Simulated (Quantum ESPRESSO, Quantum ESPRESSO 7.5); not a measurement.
# 1T-SnS2, 1 layer: cutoff convergence

Wanted: the cheapest sound input for 1T-SnS2, 1 layer, from a series that sets result against time.

Calculated with Quantum ESPRESSO 7.5; plane-wave DFT, PBE, PseudoDojo norm-conserving pseudopotentials.

### 1. Starting point

The cell holds 3 atoms: 2 S and 1 Sn. Cell: a = 3.700 Å, b = 3.700 Å, c = 18.815 Å, α = 90.0°, β = 90.0°, γ = 120.0°. It derives from SnS2. Vacuum lies along c.

### 2. Ground state: ecutwfc 96 Ry, ecutrho 384 Ry

The first run is the reference of the series.

c0.in reads:

```
&control
  prefix = 'c0'
  outdir = './out'
  pseudo_dir = './pseudo'
  calculation = 'scf'
  tprnfor = .true.
/
&system
  ibrav = 0
  nat = 3
  ntyp = 2
  ecutwfc = 96
  ecutrho = 384
  occupations = 'smearing'
  smearing = 'fd'
  degauss = 0.004
  assume_isolated = 'esm'
  esm_bc = 'bc1'
/
&electrons
  conv_thr = 1e-07
  mixing_beta = 0.4
  electron_maxstep = 120
  mixing_mode = 'local-TF'
/
ATOMIC_SPECIES
  S   32.0600  S.dojo-sr-pbe-0.4.1-standard.upf
  Sn  118.7100  Sn.dojo-sr-pbe-0.4.1-standard.upf
CELL_PARAMETERS angstrom
  3.70000000000000 0.00000000000000 0.00000000000000
  -1.85000000000000 3.20429399400242 0.00000000000000
  0.00000000000000 0.00000000000000 18.81516684265295
ATOMIC_POSITIONS crystal
  S   0.666666666667 0.333333333333 -0.048236799010
  Sn  0.000000000000 0.000000000000 0.000000000000
  S   0.333333333333 0.666666666667 0.048236799010
K_POINTS automatic
  6 6 1 0 0 0
```

Started as:

```console
$ OMP_NUM_THREADS=1 mpirun -n 4 pw.x -nk 2 -in c0.in > c0.out
```

The program printed:

```text
Program PWSCF v.7.5 starts
[citation notice left out]

     Parallel version (MPI & OpenMP), running on       4 processor cores
     Number of MPI processes:                 4
     Threads/MPI process:                     1

     MPI processes distributed on     1 nodes
[...]
Current dimensions of program PWSCF are:
     Max number of different atomic species (ntypx) = 10
     Max number of k-points (npk) =  40000
     Max angular momentum in pseudopotentials (lmaxx) =  4
     Message from routine setup:
     using ibrav=0 with symmetry is DISCOURAGED, use correct ibrav instead

     K-points division:     npool     =       2
     R & G space division:  proc/nbgrp/npool/nimage =       2
     Subspace diagonalization in iterative solution of the eigenvalue problem:
     a serial algorithm will be used

     Parallelization info
     --------------------
     sticks:   dense  smooth     PW     G-vecs:    dense   smooth      PW
     Min         642     642    183                95576    95576   14287
     Max         643     643    184                95601    95601   14288
     Sum        1285    1285    367               191177   191177   28575

     Using Slab Decomposition

     bravais-lattice index     =            0
     lattice parameter (alat)  =       6.9920  a.u.
     unit-cell volume          =    1505.3544 (a.u.)^3
     number of atoms/cell      =            3
     number of atomic types    =            2
     number of electrons       =        26.00
     number of Kohn-Sham states=           17
     kinetic-energy cutoff     =      96.0000  Ry
     charge density cutoff     =     384.0000  Ry
     scf convergence threshold =      1.0E-07
     mixing beta               =       0.4000
     number of iterations used =            8  local-TF  mixing
     Exchange-correlation= PBE
                           (   1   4   3   4   0   0   0)

     Effective Screening Medium Method
     =================================
     Boundary Conditions: Vacuum-Slab-Vacuum
     total charge in unit cell        =   0.0000
     grid points for fit at edges     =        4

     celldm(1)=   6.991987  celldm(2)=   0.000000  celldm(3)=   0.000000
     celldm(4)=   0.000000  celldm(5)=   0.000000  celldm(6)=   0.000000

     crystal axes: (cart. coord. in units of alat)
               a(1) = (   1.000000   0.000000   0.000000 )
               a(2) = (  -0.500000   0.866025   0.000000 )
               a(3) = (   0.000000   0.000000   5.085180 )

     reciprocal axes: (cart. coord. in units 2 pi/alat)
               b(1) = (  1.000000  0.577350 -0.000000 )
               b(2) = (  0.000000  1.154701  0.000000 )
               b(3) = (  0.000000 -0.000000  0.196650 )

     PseudoPot. # 1 for S  read from file:
     ./pseudo/S.dojo-sr-pbe-0.4.1-standard.upf
     Pseudo is Norm-conserving + core correction, Zval =  6.0
     Generated using ONCVPSP code by D. R. Hamann
     Using radial grid of 1146 points,  6 beta functions with:
                l(1) =   0
                l(2) =   0
                l(3) =   1
                l(4) =   1
                l(5) =   2
                l(6) =   2

     PseudoPot. # 2 for Sn read from file:
     ./pseudo/Sn.dojo-sr-pbe-0.4.1-standard.upf
     Pseudo is Norm-conserving + core correction, Zval = 14.0
     Generated using ONCVPSP code by D. R. Hamann
     Using radial grid of 1628 points,  6 beta functions with:
                l(1) =   0
                l(2) =   0
                l(3) =   1
                l(4) =   1
                l(5) =   2
                l(6) =   2

     atomic species   valence    mass     pseudopotential
     S                 6.00    32.06000     S ( 1.00)
     Sn               14.00   118.71000     Sn( 1.00)

     12 Sym. Ops., with inversion, found

   Cartesian axes

     site n.     atom                  positions (alat units)
         1        S      tau(   1) = (   0.5000000   0.2886751  -0.2452928  )
         2        Sn     tau(   2) = (   0.0000000   0.0000000   0.0000000  )
         3        S      tau(   3) = (  -0.0000000   0.5773503   0.2452928  )

     number of k points=     7  Fermi-Dirac smearing, width (Ry)=  0.0040
                       cart. coord. in units 2pi/alat
        k(    1) = (   0.0000000   0.0000000   0.0000000), wk =   0.0555556
        k(    2) = (   0.0000000   0.1924501   0.0000000), wk =   0.3333333
        k(    3) = (   0.0000000   0.3849002   0.0000000), wk =   0.3333333
        k(    4) = (   0.0000000  -0.5773503   0.0000000), wk =   0.1666667
        k(    5) = (   0.1666667   0.2886751   0.0000000), wk =   0.3333333
        k(    6) = (   0.1666667   0.4811252   0.0000000), wk =   0.6666667
        k(    7) = (   0.3333333   0.5773503   0.0000000), wk =   0.1111111

     Dense  grid:   191177 G-vectors     FFT dimensions: (  45,  45, 225)

     Estimated max dynamical RAM per process >     128.01 MB

     Estimated total dynamical RAM >     465.38 MB

     Initial potential from superposition of free atoms

     starting charge      25.9984, renormalised to      26.0000

     negative rho (up, down):  1.096E-05 0.000E+00
     Starting wfcs are   17 randomized atomic wfcs

     total cpu time spent up to now is        0.8 secs

     per-process dynamical memory:    67.9 Mb

     Self-consistent Calculation

     iteration #  1     ecut=    96.00 Ry     beta= 0.40
     Davidson diagonalization with overlap
     ethr =  1.00E-02,  avg # of iterations =  9.0

     Threshold (ethr) on eigenvalues was too large:
     Diagonalizing with lowered threshold

     Davidson diagonalization with overlap
     ethr =  8.46E-04,  avg # of iterations =  6.9

     total cpu time spent up to now is        5.2 secs

     total energy              =    -201.52932452 Ry
     estimated scf accuracy    <       0.20139052 Ry

     iteration #  2     ecut=    96.00 Ry     beta= 0.40
[...]
negative rho (up, down):  1.845E-05 0.000E+00

[...]
total energy              =    -201.49379517 Ry
     estimated scf accuracy    <       0.09735913 Ry

     iteration #  3     ecut=    96.00 Ry     beta= 0.40
[...]
c_bands:  1 eigenvalues not converged
[...]
negative rho (up, down):  1.642E-05 0.000E+00

[...]
total energy              =    -201.57069765 Ry
     estimated scf accuracy    <       0.01834109 Ry

     iteration #  4     ecut=    96.00 Ry     beta= 0.40
[...]
negative rho (up, down):  1.016E-05 0.000E+00

[...]
total energy              =    -201.57980214 Ry
     estimated scf accuracy    <       0.02314756 Ry

     iteration #  5     ecut=    96.00 Ry     beta= 0.40
[...]
negative rho (up, down):  2.856E-03 0.000E+00

[...]
total energy              =    -201.59065711 Ry
     estimated scf accuracy    <       0.02539393 Ry

     iteration #  6     ecut=    96.00 Ry     beta= 0.40
[...]
negative rho (up, down):  7.281E-07 0.000E+00

[...]
total energy              =    -201.57658707 Ry
     estimated scf accuracy    <       0.05503020 Ry

     iteration #  7     ecut=    96.00 Ry     beta= 0.40
[...]
negative rho (up, down):  4.042E-08 0.000E+00

[...]
total energy              =    -201.57046165 Ry
     estimated scf accuracy    <       0.02300542 Ry

     iteration #  8     ecut=    96.00 Ry     beta= 0.40
[...]
total energy              =    -201.57346717 Ry
     estimated scf accuracy    <       0.00690101 Ry

     iteration #  9     ecut=    96.00 Ry     beta= 0.40
[...]
total energy              =    -201.57296078 Ry
     estimated scf accuracy    <       0.00916930 Ry

     iteration # 10     ecut=    96.00 Ry     beta= 0.40
[...]
total energy              =    -201.57232324 Ry
     estimated scf accuracy    <       0.00661563 Ry

     iteration # 11     ecut=    96.00 Ry     beta= 0.40
[...]
total energy              =    -201.57079985 Ry
     estimated scf accuracy    <       0.00452531 Ry

     iteration # 12     ecut=    96.00 Ry     beta= 0.40
[...]
c_bands:  1 eigenvalues not converged
[...]
total energy              =    -201.57267033 Ry
     estimated scf accuracy    <       0.00027330 Ry

     iteration # 13     ecut=    96.00 Ry     beta= 0.40
[...]
c_bands:  2 eigenvalues not converged
     c_bands:  1 eigenvalues not converged
[...]
total energy              =    -201.57316824 Ry
     estimated scf accuracy    <       0.00171473 Ry

     iteration # 14     ecut=    96.00 Ry     beta= 0.40
[...]
c_bands:  1 eigenvalues not converged
[...]
negative rho (up, down):  1.495E-05 0.000E+00

[...]
total energy              =    -201.57245353 Ry
     estimated scf accuracy    <       0.00110244 Ry

     iteration # 15     ecut=    96.00 Ry     beta= 0.40
[...]
c_bands:  1 eigenvalues not converged
[...]
negative rho (up, down):  6.190E-06 0.000E+00

[...]
total energy              =    -201.57286375 Ry
     estimated scf accuracy    <       0.00009296 Ry

     iteration # 16     ecut=    96.00 Ry     beta= 0.40
[...]
total energy              =    -201.57283730 Ry
     estimated scf accuracy    <       0.00006823 Ry

     iteration # 17     ecut=    96.00 Ry     beta= 0.40
[...]
negative rho (up, down):  4.166E-07 0.000E+00

[...]
total energy              =    -201.57281962 Ry
     estimated scf accuracy    <       0.00001956 Ry

     iteration # 18     ecut=    96.00 Ry     beta= 0.40
[...]
negative rho (up, down):  1.764E-07 0.000E+00

[...]
total energy              =    -201.57282497 Ry
     estimated scf accuracy    <       0.00000155 Ry

     iteration # 19     ecut=    96.00 Ry     beta= 0.40
[...]
c_bands:  1 eigenvalues not converged
[...]
negative rho (up, down):  4.197E-07 0.000E+00

[...]
total energy              =    -201.57282800 Ry
     estimated scf accuracy    <       0.00000101 Ry

     iteration # 20     ecut=    96.00 Ry     beta= 0.40
[...]
total energy              =    -201.57282446 Ry
     estimated scf accuracy    <       0.00000109 Ry

     iteration # 21     ecut=    96.00 Ry     beta= 0.40
[...]
End of self-consistent calculation

          k = 0.0000 0.0000 0.0000 ( 23847 PWs)   bands (ev):

   -27.6608 -27.6608 -27.5490 -27.4038 -27.4038 -22.1778 -17.8021  -9.4713
    -8.5945  -8.5945  -8.2792  -8.2792  -7.2714  -4.2873  -2.3860  -1.3346
    -1.3346

          k = 0.0000 0.1925 0.0000 ( 23865 PWs)   bands (ev):

   -27.6954 -27.6360 -27.5116 -27.4147 -27.4014 -21.8600 -17.6327 -11.3405
    -9.9965  -9.6302  -8.3061  -7.0948  -6.2709  -3.2296  -2.1691  -1.1069
    -0.6951

          k = 0.0000 0.3849 0.0000 ( 23937 PWs)   bands (ev):

   -27.7703 -27.5918 -27.4561 -27.4141 -27.3901 -20.9161 -17.6715 -13.5628
   -11.1357 -10.6742  -8.0497  -6.5781  -6.5122  -3.2865  -1.5885   0.9175
     1.2517

          k = 0.0000-0.5774 0.0000 ( 23912 PWs)   bands (ev):

   -27.8084 -27.5735 -27.4585 -27.3845 -27.3801 -19.9094 -18.4673 -14.0024
   -11.5489 -11.3202  -7.4942  -7.3448  -6.4037  -3.3975  -1.1357   1.2668
     2.6786

          k = 0.1667 0.2887 0.0000 ( 23899 PWs)   bands (ev):

   -27.7291 -27.6265 -27.4571 -27.4268 -27.3933 -21.2178 -17.5212 -13.1044
   -11.6962  -9.5809  -7.9321  -7.1381  -6.1663  -3.1635  -1.3113  -0.2022
     0.0791

          k = 0.1667 0.4811 0.0000 ( 23931 PWs)   bands (ev):

   -27.7636 -27.6150 -27.4434 -27.4058 -27.3829 -20.0273 -18.0856 -14.6615
   -11.7242 -10.5897  -8.4182  -6.6082  -6.1950  -3.0229  -0.2209   0.4586
     1.0467

[...]
the Fermi energy is    -5.1032 ev

!    total energy              =    -201.57282303 Ry
     estimated scf accuracy    <       0.00000006 Ry
     smearing contrib. (-TS)   =      -0.00000000 Ry
     internal energy E=F+TS    =    -201.57282303 Ry

     The total energy is F=E-TS. E is the sum of the following terms:
     one-electron contribution =     315.24372227 Ry
     hartree contribution      =    -155.63814488 Ry
     xc contribution           =     -57.44613940 Ry
     ewald contribution        =    -303.73226101 Ry

     convergence has been achieved in  21 iterations

     Forces acting on atoms (cartesian axes, Ry/au):

     atom    1 type  1   force =     0.00000000    0.00000000   -0.24319470
     atom    2 type  2   force =    -0.00000000    0.00000000    0.00000000
     atom    3 type  1   force =    -0.00000000   -0.00000000    0.24319470

     Total force =     0.343929     Total SCF correction =     0.000532

[...]
=------------------------------------------------------------------------------=
   JOB DONE.
=------------------------------------------------------------------------------=
[...]
```

Run time: 52 s. Hardware: 4 MPI ranks of Arm Neoverse V2, shared host; peak memory 0.57 GiB.

This step gave:

* free energy: -2742.5380 eV
* Fermi energy: -5.103 eV
* valence top, on the run's zero: -6.003 eV
* conduction bottom, on the run's zero: -4.287 eV
* gap by band count: 1.716 eV
* vacuum line at the lower end of the cell, over the valence top: 6.003 eV
* vacuum line at the upper end of the cell, over the valence top: 6.003 eV

Electrostatic potential energy of an electron; zero at the highest filled level of the SCF mesh. Table of potential energy, planar mean by z:

| z (Å) | potential energy, planar mean (eV) |
| --- | --- |
| -9.0 | 6.00 |
| -8.5 | 6.00 |
| -8.0 | 6.00 |
| -7.5 | 6.00 |
| -7.0 | 6.00 |
| -6.5 | 6.00 |
| -6.0 | 6.00 |
| -5.5 | 6.00 |
| -5.0 | 6.00 |
| -4.5 | 6.00 |
| -4.0 | 6.00 |
| -3.5 | 5.99 |
| -3.0 | 5.93 |
| -2.5 | 5.66 |
| -2.0 | 4.45 |
| -1.5 | -0.849 |
| -1.0 | -11.3 |
| -0.5 | -14.3 |
| 0.0 | -14.8 |
| 0.5 | -14.3 |
| 1.0 | -11.3 |
| 1.5 | -0.849 |
| 2.0 | 4.45 |
| 2.5 | 5.66 |
| 3.0 | 5.93 |
| 3.5 | 5.99 |
| 4.0 | 6.00 |
| 4.5 | 6.00 |
| 5.0 | 6.00 |
| 5.5 | 6.00 |
| 6.0 | 6.00 |
| 6.5 | 6.00 |
| 7.0 | 6.00 |
| 7.5 | 6.00 |
| 8.0 | 6.00 |
| 8.5 | 6.00 |
| 9.0 | 6.00 |

The program's own clock; routines nest. Time by routine:

| routine | wall time (s) | calls |
| --- | --- | --- |
| PWSCF | 51.4 | 1 |
| electrons | 50.3 | 1 |
| c_bands | 32.74 | 22 |
| cegterg | 29.21 | 88 |
| h_psi | 25.42 | 637 |
| fftw | 23.51 | 11046 |
| vloc_psi | 22.26 | 637 |
| mix_rho | 11.71 | 22 |
| ffts | 6.65 | 2190 |
| sum_band | 4.05 | 22 |
| calbec | 1.58 | 653 |
| add_vuspsi | 1.57 | 637 |
| v_of_rho | 1.54 | 22 |
| h_psi:calbec | 1.51 | 637 |

The vacuum levels are read from the outermost 0.7 Å of the cell on either side.

The run needed 21 iterations to bring the estimated error under 1e-07 Ry; the largest force on any atom, held or free, is 6.25 eV/Å, so this geometry is far from relaxed and its levels are not those of the real material.

Inside the slab this potential holds the local part of the pseudopotentials, which can be repulsive at the nuclei; only its value in the vacuum has a meaning of its own.

### 3. SCF with pw.x: ecutwfc 80 Ry, ecutrho 320 Ry

c1.in, as its differences from the input of step 2:

```diff
@@ -1,3 +1,3 @@
 &control
-  prefix = 'c0'
+  prefix = 'c1'
   outdir = './out'
@@ -11,4 +11,4 @@
   ntyp = 2
-  ecutwfc = 96
-  ecutrho = 384
+  ecutwfc = 80
+  ecutrho = 320
   occupations = 'smearing'
```

Started as:

```console
$ OMP_NUM_THREADS=1 mpirun -n 4 pw.x -nk 2 -in c1.in > c1.out
```

The program printed:

```text
[banner, memory and clock lines left out]
Program PWSCF v.7.5 starts
[...]
Message from routine setup:
[...]
number of electrons       =        26.00
     number of Kohn-Sham states=           17
     kinetic-energy cutoff     =      80.0000  Ry
     charge density cutoff     =     320.0000  Ry
[...]
number of k points=     7  Fermi-Dirac smearing, width (Ry)=  0.0040
[...]
Dense  grid:   145355 G-vectors     FFT dimensions: (  40,  40, 216)
[...]
negative rho (up, down):  1.426E-05 0.000E+00
     Starting wfcs are   17 randomized atomic wfcs
[...]
estimated scf accuracy    <       0.19828776 Ry
[...]
negative rho (up, down):  9.723E-06 0.000E+00
[...]
estimated scf accuracy    <       0.10281370 Ry
[...]
negative rho (up, down):  3.099E-07 0.000E+00
[...]
estimated scf accuracy    <       0.02221130 Ry
[...]
estimated scf accuracy    <       0.02486952 Ry
[...]
negative rho (up, down):  2.666E-03 0.000E+00
[...]
estimated scf accuracy    <       0.02292003 Ry
[...]
negative rho (up, down):  6.226E-03 0.000E+00
[...]
estimated scf accuracy    <       0.04855043 Ry
[...]
negative rho (up, down):  2.676E-08 0.000E+00
[...]
estimated scf accuracy    <       0.07546148 Ry
[...]
estimated scf accuracy    <       0.00359843 Ry
[...]
estimated scf accuracy    <       0.00550444 Ry
[...]
estimated scf accuracy    <       0.00605644 Ry
[...]
estimated scf accuracy    <       0.00490626 Ry
[...]
negative rho (up, down):  9.207E-08 0.000E+00
[...]
estimated scf accuracy    <       0.00130178 Ry
[...]
estimated scf accuracy    <       0.00092233 Ry
[...]
estimated scf accuracy    <       0.00073644 Ry
[...]
estimated scf accuracy    <       0.00143832 Ry
[...]
estimated scf accuracy    <       0.00000611 Ry
[...]
estimated scf accuracy    <       0.00011079 Ry
[...]
estimated scf accuracy    <       0.00002863 Ry
[...]
estimated scf accuracy    <       0.00000254 Ry
[...]
estimated scf accuracy    <       0.00002267 Ry
[...]
estimated scf accuracy    <       0.00000982 Ry
[...]
the Fermi energy is    -5.1063 ev
!    total energy              =    -201.57279649 Ry
     estimated scf accuracy    <       0.00000003 Ry
     smearing contrib. (-TS)   =      -0.00000000 Ry
     internal energy E=F+TS    =    -201.57279649 Ry
[...]
one-electron contribution =     315.25536109 Ry
     hartree contribution      =    -155.65007328 Ry
     xc contribution           =     -57.44582329 Ry
     ewald contribution        =    -303.73226101 Ry
     convergence has been achieved in  22 iterations
[...]
Total force =     0.345152     Total SCF correction =     0.000326
[...]
```

Wall time 40 s (4 MPI ranks); peak memory 0.47 GiB.

Read from the output:

* free energy: -2742.5376 eV
* Fermi energy: -5.106 eV
* valence top, on the run's zero: -6.006 eV
* conduction bottom, on the run's zero: -4.290 eV
* vacuum line at the lower end of the cell, over the valence top: 6.006 eV
* vacuum line at the upper end of the cell, over the valence top: 6.006 eV

The program's own clock; routines nest. Time by routine:

| routine | wall time (s) | calls |
| --- | --- | --- |
| PWSCF | 39.38 | 1 |
| electrons | 38.56 | 1 |
| c_bands | 25.41 | 23 |
| cegterg | 22.99 | 92 |
| h_psi | 19.44 | 800 |
| fftw | 17.24 | 12426 |
| vloc_psi | 16.61 | 800 |
| mix_rho | 8.94 | 23 |
| ffts | 4.97 | 2300 |
| sum_band | 2.82 | 23 |
| calbec | 1.41 | 816 |
| add_vuspsi | 1.4 | 800 |
| h_psi:calbec | 1.36 | 800 |
| v_of_rho | 1.18 | 23 |

Counted from each run's own zero (the valence top), the vacuum level differs from the first run's by +3 meV.

(Continued in part 2 of 3.)

[Logs are printed without paths, hosts, clocks, repeated set-up lines and the standing remarks that a program may print on its own settings, such as how far it seeks lower states.]

[Hosts, paths, dates, database ids (printed as entryN), source tags and the programs' standing remarks are cut or masked in the printed files.]

[Maps of the electrostatic potential energy from the unnamed code leave out the sawtooth potential of an applied field or a dipole correction, so their vacuum need not be flat; planar profiles and work functions include it.]
